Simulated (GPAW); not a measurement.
Entries from a set of simulations; values are calculated unless marked as measured.

```xyz
7
Lattice="3.761 0.000 0.000 -1.881 3.257 0.000 0.000 0.000 28.246" Properties=species:S:1:pos:R:3 subject="STM contrast on NbGe2As4 monolayer" method="GPAW, PAW setups; slab in vacuum (and 1 further level or step)" program="GPAW 26.7.0" settings_of_one_run="mode pw, cutoff 400 eV, PBE, k mesh (9, 9), fermi-dirac smearing, smearing width 0.05 eV, nbands 200, dipole on, probe 6.8 Å, height 3 Å, vac 9 Å, STM (-0.5, 0.5) V, collinear spin, starting moments 0 0 0 1 0 0 0 μB" cost="2 runs, 80 min in all on 1 thread of Arm Neoverse V2, shared host (the runs of this entry)" notes="One magnetic start was tried; another order may lie lower. The layer’s cell and atoms come from the relaxation; spin-orbit coupling and temperature are left out." work_function_upper_and_lower_face="5.034 and 5.023 eV" dipole_along_the_normal="9.0e-4 e Å, near the numerical noise" corrugation_at_minus_0p5_v="0.372 Å" corrugation_at_0p5_v="0.326 Å"
As    0.000    0.000    9.000
Ge    0.000    2.171   10.155
As    0.000    2.171   12.628
Nb    0.000    0.000   14.123
As    0.000    2.171   15.618
Ge    0.000    2.171   18.091
As    0.000    0.000   19.246
```

[Logs are printed without paths, hosts, clocks, repeated set-up lines and the standing remarks that a program may print on its own settings, such as how far it seeks lower states.]

[Hosts, paths, dates, database ids (printed as entryN), source tags and the programs' standing remarks are cut or masked in the printed files.]
